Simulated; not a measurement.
# LiSc (built on the sites of a database entry of ScCu): phonon inputs changed, part 2 of 2

Aim: a phonon run on LiSc (built on the sites of a database entry of ScCu) at the usual settings, then tests of other inputs against it.

DFT PBEsol, scalar-relativistic, plane waves, PAW.

So far, highest frequency on the path or at a solved wavevector (cm⁻¹): step 3 (phonons on a q mesh) 368.

The structure was built from a prototype and need not be the compound's stable phase.

## Step 5: Test: a typed displacement of 0.08 Å

The change under test: a typed displacement of 0.08 Å. A short step drowns in force noise and a long one picks up anharmonic terms. Against the base run the input also has finite displacements, to which this key belongs, in place of linear response, in a 2×2×2 supercell.

The input, input.yaml:

```yaml
crystal:
  lattice:
    - [3.4508347799, 0.0, 0.0]
    - [0.0, 3.4508347799, 0.0]
    - [0.0, 0.0, 3.4508347799]
  atoms:
    - { symbol: Sc, position: [0.5, 0.5, 0.5] }
    - { symbol: Li, position: [0.0, 0.0, 0.0] }
kpoints:
  mp_grid: { grid: [12, 12, 12] }
hamiltonian:
  xc: pbesol
scf:
  occupations: { method: methfessel_paxton, width: 0.15 }
output:
  eigenvalues: true
phonons:
  method: fd
  supercell: [2, 2, 2]
  temperatures: { t_max: 1000, t_step: 50 }
  qpath:
    path:
      - [[0.0, 0.0, 0.0], [0.0, 0.5, 0.0], [0.5, 0.5, 0.0], [0.0, 0.0, 0.0], [0.5, 0.5, 0.5], [0.0, 0.5, 0.0]]
      - [[0.5, 0.5, 0.5], [0.5, 0.5, 0.0]]
    npoints: 10
  amplitude: 0.08
```

Command:

```bash
> dft run input.yaml --threads 4 --pin off --max-ram 7168MiB --backend cpu --events-out ev --progress --plain --runs-dir out
```

Numbers of over 12 decimals in the logs are rounded to 6 here.

Output:

```text
Engine: dft, aarch64-unknown-linux-gnu
Pseudopotentials: kind: paw
Pseudopotential: Sc, paw, valence charge 11, recommended cutoff 420 eV (normal), Sc.paw
Pseudopotential: Li, paw, valence charge 3, recommended cutoff 420 eV (normal), Li.paw
Functional definition: PBEsol
  exchange = pbesol_x
  correlation = pbesol_c
Crystal: 16 atoms, lattice volume = 328.748 Å³
Basis set: ecut = 420 eV, 6451 PW (Γ), exchange–correlation on 96×96×96 points (8 copies of the dense FFT grid, shifted against one another)
Bands: 80, of which v1, the nominal top of the filled ones, is band 56 counted from 1 (55 counted from 0)
Symmetry: 384 space group operations
k-points: 20 of 216
Non-local potential: Sc, projectors of the file, l = 0: 3, l = 1: 2, l = 2: 3, l = 3: 1
Non-local potential: Li, projectors of the file, l = 0: 3, l = 1: 2, l = 2: 1
PAW form: soft (Blöchl's): semilocal exchange-correlation on the pseudo side does not see the compensation charge
PAW frozen core: Sc, regenerated for the run's functional, and the local potential with it (the file was generated under x = pbe(κ = 0.804, μ = 0.219515), c = pbe(β = 0.066725))
PAW one-centre angular grid: Sc, 590 points (default); XC on 64 Gauss nodes
PAW one-centre angular grid: Li, 110 points (default); XC on 64 Gauss nodes
Initial density: handed on by an earlier stage of this run
Initial wavefunctions: those handed on with the density
Functional: x = pbesol(κ = 0.804, μ = 0.123457), c = pbesol(β = 0.046)
SCF iter   1: F=—  HF=-18511.225394 eV  |F-HF|=—  |Δ(HF+E_count)|=         —  Δρ=4.14e-7  dr2=3.73e-10  ethr=8.93e-12  ⟨swp⟩=3.0  Hψ=3988  notcnv=0
preconditioner: auto → Kerker (q_TF=auto, 2.280 Å⁻¹)  [metal: Δε(μ)=0.009 eV  Ē_g=2.440 eV  σ=0.150 eV  W_gap=0.05  n_scr=80 (ndim 8)  ℏωp=11.6 eV  f_vac=0.000  D(μ)=24.67/eV (n_scr^D=256)]
SCF iter   2: F=-18511.225394 eV  HF=-18511.225394 eV  |F-HF|=4.37e-11  |Δ(HF+E_count)|=  8.73e-11  S|Δr|=    0.00e0  Δρ=2.44e-7  dr2=1.22e-10  ethr=1.00e-12  ⟨swp⟩=3.0  Hψ=3012  notcnv=0
SCF 1 converged in 2 iterations: F = -18511.225394 eV  dr2 = 1.22e-10
[...]
Bands: 11, of which v1, the nominal top of the filled ones, is band 7 counted from 1 (6 counted from 0)
Symmetry: 48 space group operations
k-points: 84 of 1728
[...]
SCF 2 converged in 2 iterations: F = -2313.903174 eV  dr2 = 3.43e-11
[...]
phonons: the bands overlap, so this run is a metal and interpolates without the dipole-dipole term. If the crystal is really an insulator or semiconductor, its LO-TO splitting is missing
Symmetry: 6 space group operations
k-points: 32 of 216 (time reversal used)
[...]
SCF 3 converged in 8 iterations: F = -18511.216672 eV  dr2 = 6.04e-11
[...]
SCF 4 converged in 8 iterations: F = -18511.216294 eV  dr2 = 9.57e-11
the harmonic batch is solved at displacements of 0.04 Å and a dr2 threshold of 1.0e-9 eV too, to whose constants those of the typed 0.08 Å and 1.0e-9 eV are held (scf.occupations.method, Limitations)
[...]
SCF 5 converged in 2 iterations: F = -18511.225394 eV  dr2 = 1.22e-10
[...]
```

The job ended after 60 s (4 threads of Arm Neoverse V2, shared host; peak memory 1.4 GiB).

The run was cut off at the time limit after its SCF cycle had converged; no result of it is taken.

The program's message: “Warning: RAYON”

## Step 6: Test: a typed displacement of 0.0005 Å

The change under test: a typed displacement of 0.0005 Å. A short step drowns in force noise and a long one picks up anharmonic terms. Against the base run the input also has finite displacements, to which this key belongs, in place of linear response, in a 2×2×2 supercell.

input.yaml: that of step 5 with these lines changed.

```diff
@@ -25,2 +25,2 @@
     npoints: 10
-  amplitude: 0.08
+  amplitude: 0.0005
```

Output:

```text
[...]
Crystal: 16 atoms, lattice volume = 328.748 Å³
Basis set: ecut = 420 eV, 6451 PW (Γ), exchange–correlation on 96×96×96 points (8 copies of the dense FFT grid, shifted against one another)
Bands: 80, of which v1, the nominal top of the filled ones, is band 56 counted from 1 (55 counted from 0)
Symmetry: 384 space group operations
k-points: 20 of 216
[...]
SCF iter   1: F=—  HF=-18511.225394 eV  |F-HF|=—  |Δ(HF+E_count)|=         —  Δρ=1.16e-9  dr2=1.79e-15  ethr=1.00e-12  ⟨swp⟩=3.0  Hψ=3988  notcnv=0
[...]
SCF iter   2: F=-18511.225394 eV  HF=-18511.225394 eV  |F-HF|=3.64e-12  |Δ(HF+E_count)|=    0.00e0  S|Δr|=    0.00e0  Δρ=6.69e-10  dr2=6.59e-16  ethr=1.00e-12  ⟨swp⟩=2.0  Hψ=2811  notcnv=0
SCF 1 converged in 2 iterations: F = -18511.225394 eV  dr2 = 6.59e-16
[...]
Crystal: 2 atoms, lattice volume = 41.093 Å³
Basis set: ecut = 420 eV, 799 PW (Γ), exchange–correlation on 48×48×48 points (8 copies of the dense FFT grid, shifted against one another)
Bands: 11, of which v1, the nominal top of the filled ones, is band 7 counted from 1 (6 counted from 0)
Symmetry: 48 space group operations
k-points: 84 of 1728
[...]
SCF iter   2: F=-2313.903174 eV  HF=-2313.903174 eV  |F-HF|=3.55e-11  |Δ(HF+E_count)|=   5.19e-5  S|Δr|=    0.00e0  Δρ=4.86e-7  dr2=2.48e-11  ethr=1.00e-12  ⟨swp⟩=3.7  Hψ=3142  notcnv=0
SCF 2 converged in 2 iterations: F = -2313.903174 eV  dr2 = 2.48e-11
[...]
Symmetry: 6 space group operations
k-points: 32 of 216 (time reversal used)
[...]
SCF iter   7: F=-18511.225393 eV  HF=-18511.225393 eV  |F-HF|=3.64e-12  |Δ(HF+E_count)|=  3.64e-12  S|Δr|=    0.00e0  Δρ=4.40e-9  dr2=6.55e-14  ethr=1.00e-12  ⟨swp⟩=4.3  Hψ=7019  notcnv=0
SCF 3 converged in 7 iterations: F = -18511.225393 eV  dr2 = 6.55e-14
[...]
SCF iter   7: F=-18511.225393 eV  HF=-18511.225393 eV  |F-HF|=0.00e0  |Δ(HF+E_count)|=    0.00e0  S|Δr|=    0.00e0  Δρ=4.55e-9  dr2=7.27e-14  ethr=1.00e-12  ⟨swp⟩=4.3  Hψ=7052  notcnv=0
SCF 4 converged in 7 iterations: F = -18511.225393 eV  dr2 = 7.27e-14
SCF converged after 2 iterations
[...]
Free energy (F): -18511.225394 eV
[...]
Internal energy: -18511.210875 eV  (E = F + TS)
E sigma→0 (E₀):  -18511.221764 eV
Entropy (-TS):   -0.014518 eV (-0.907 meV/atom)
Fermi energy:    6.120574 eV
[...]
--- Band table (eV; the first three rows and the last of 20) ---
  k-point 0: bands = [... 52 lower, 5.3863, 6.1054, 6.1054, 6.1054, 6.1072, 6.1072, 6.5745, 6.5745, ... 20 higher]
  k-point 1: bands = [... 52 lower, 5.4385, 5.6611, 5.6611, 6.1087, 6.1356, 6.2387, 6.4309, 6.4309, ... 20 higher]
  k-point 2: bands = [... 52 lower, 5.5911, 5.5911, 5.7066, 6.0884, 6.1302, 6.1302, 6.2150, 6.4479, ... 20 higher]
  k-point 19: bands = [... 52 lower, 6.3541, 6.3541, 6.3541, 6.3541, 6.3541, 6.3541, 6.3541, 6.3541, ... 20 higher]
--- Phonons: 2 displaced members + reference (amplitude 0.0005 Å, Σ member SCF iterations 14) ---
  symmetry images taken by strict's conditions (phonons.symmetry_images: auto; settled by no image being taken that strict refuses)
  ASR residual: 1.080e-4 → 0.000e0 eV/Å²; symmetrization residual: 4.654e-6 eV/Å²
  largest component of a force at the reference: 5.1e-29 eV/Å
  ASR residual per site (eV/Å²): 1.08e-4 4.95e-6
  Γ frequencies (cm⁻¹): 0.00 0.00 0.00 365.89 365.89 365.89
[...]
```

Run time: 41 s. Hardware: 4 threads; peak memory 1.4 GiB; 2.6 min of CPU time.

This step gave:

- atoms in the supercell: 16
- sum-rule residual before enforcement: 1.08e-4 eV/Å²
- mean frequency: 221.5 cm⁻¹
- Debye temperature (second moment): 462 K
- logarithmic mean frequency: 188.1 cm⁻¹
- zero-point energy per atom: 41.18 meV
- heat capacity at 300 K: 22.30 J/(mol atoms K)
- vibrational entropy at 300 K: 28.92 J/(mol atoms K)

Patterns of degenerate modes are one choice out of their space. The modes at Γ (shares of kinetic energy by element, %):

```
mode  frequency (cm⁻¹)  symmetry  Sc %  Li %
   1               0.0  acoustic    87    13
   2               0.0  acoustic    87    13
   3               0.0  acoustic    87    13
   4             365.9       T1u    13    87
   5             365.9       T1u    13    87
   6             365.9       T1u    13    87
```

With finite displacements and a typed displacement of 0.0005 Å in place of linear response, the modes at Γ move by less than 0.1 cm⁻¹.

## Step 7: Outcome

| Quantity | Value |
| --- | --- |
| highest optical mode at the zone centre (no LO-TO term), base | 366 cm⁻¹ |
| lowest optical zone-centre mode, base | 366 cm⁻¹ |
| highest optical mode at the zone centre (no LO-TO term), a typed displacement of 0.0005 Å | 366 cm⁻¹ |
| lowest optical zone-centre mode, a typed displacement of 0.0005 Å | 366 cm⁻¹ |

**Reading.** With field response on the run ended with an error: a field response asked of a metal. With a typed displacement of 0.08 Å the run was stopped at its time limit after 60 s, which says nothing on the setting. With finite displacements and a typed displacement of 0.0005 Å in place of linear response, the modes at Γ move by less than 0.1 cm⁻¹. With no gap, or one that is small against the smearing, the frequencies hang on the k mesh and the smearing, most of all near Kohn anomalies. The starting cell was built on a prototype and not taken from a measurement, so the phase need not exist. These are harmonic frequencies at zero temperature: anharmonic shifts, linewidths and thermal expansion are left out.

[Logs are printed without paths, hosts, clocks, repeated set-up lines and the standing remarks that a program may print on its own settings, such as how far it seeks lower states.]

[Hosts, paths, dates, database ids (printed as entryN), source tags and the programs' standing remarks are cut or masked in the printed files.]
